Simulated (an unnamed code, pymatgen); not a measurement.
# Indexing a powder pattern

The list is the powder pattern of one crystalline phase, taken with Mo Kα (mean) X-rays, λ = 0.71073 Å. Its formula is CoBiS3. Its calculated density is 5.89 g/cm³.

The pattern is calculated, not measured: kinematic powder X-ray diffraction, neutral independent atoms without anomalous dispersion, Lorentz-polarisation factor of an unpolarised beam without monochromator (pymatgen; no thermal factor). Listed are all lines between 1° and 30°.

2θ in degrees (relative intensity): 7.302 (26), 9.502 (15), 11.994 (100), 13.453 (34), 14.634 (12), 15.323 (36), 17.477 (25), 19.070 (34), 19.928 (33), 20.444 (10), 21.345 (5.1), 22.027 (4.3), 22.588 (40), 24.036 (19), 24.122 (13), 25.899 (3.8), 25.978 (17), 27.096 (12), 28.099 (4.1), 28.774 (1.2), 29.293 (7.6), 29.514 (1.3), 29.725 (9.0)

**Task.** Index the lines, give the cell and say what the absences tell of the space group.

The lines index on tetragonal axes, where 1/d² = (h² + k²)/a² + l²/c². Least squares over the listed lines gives 1/a² = 0.054320 and 1/c² = 0.032111 Å⁻².

| 2θ (°) | 1/d² obs | hkl | 1/d² calc |
| --- | --- | --- | --- |
| 7.302 | 0.03211 | 001 | 0.03211 |
| 9.502 | 0.05432 | 100 | 0.05432 |
| 11.994 | 0.08643 | 101 | 0.08643 |
| 13.453 | 0.10864 | 110 | 0.10864 |
| 14.634 | 0.12844 | 002 | 0.12845 |
| 15.323 | 0.14075 | 111 | 0.14075 |
| 17.477 | 0.18277 | 102 | 0.18277 |
| 19.070 | 0.21729 | 200 | 0.21728 |
| 19.928 | 0.23708 | 112 | 0.23708 |
| 20.444 | 0.24938 | 201 | 0.24939 |
| 21.345 | 0.27159 | 210 | 0.27160 |
| 22.027 | 0.28900 | 003 | 0.28900 |
| 22.588 | 0.30372 | 211 | 0.30371 |
| 24.036 | 0.34331 | 103 | 0.34332 |
| 24.122 | 0.34574 | 202 | 0.34572 |
| 25.899 | 0.39765 | 113 | 0.39764 |
| 25.978 | 0.40004 | 212 | 0.40004 |
| 27.096 | 0.43456 | 220 | 0.43456 |
| 28.099 | 0.46667 | 221 | 0.46667 |
| 28.774 | 0.48888 | 300 | 0.48888 |
| 29.293 | 0.50628 | 203 | 0.50628 |
| 29.514 | 0.51378 | 004 | 0.51378 |
| 29.725 | 0.52099 | 301 | 0.52099 |

Cell: a = 4.2906 Å, c = 5.5805 Å; volume 102.7 Å³.

In the true structure no condition holds for general hkl: the lattice is primitive. The space group sets no further condition on zones or rows. Absences alone leave P4, P-4, P4/m, P422, P4mm, P-42m, P-4m2 and P4/mmm; intensities must choose among them.

Z = ρV/(1.6605 M) = 5.89 × 102.7/(1.6605 × 364.11) = 1.00, so Z = 1.

Structure used (CoBiS₃, P4mm (no. 99)):

```
site  atom    x    y       z
  1a    Bi    0    0  0.0282
  1b    Co  1/2  1/2  0.5955
  2c     S    0  1/2  0.7109
  1b     S  1/2  1/2  0.2062
```

The structure is made up (other elements in a known structure type) and was relaxed with DFT (PBE) in that symmetry; it need not be stable.

Wall times of the underlying runs (CoBiS3), all on 4 threads of Arm Neoverse V2, shared host:

| program | run | level | atoms | k-mesh | cutoff | wall time |
| --- | --- | --- | --- | --- | --- | --- |
| pymatgen | X-ray powder pattern | – | – | – | – | 1.1 s |
| unnamed code | cell relaxation | PBE, spin-polarised | 5 | 6×6×6 | 420 eV | 2.4 min |

[Logs are printed without paths, hosts, clocks, repeated set-up lines and the standing remarks that a program may print on its own settings, such as how far it seeks lower states.]

[A formula made up here can match a known compound.]
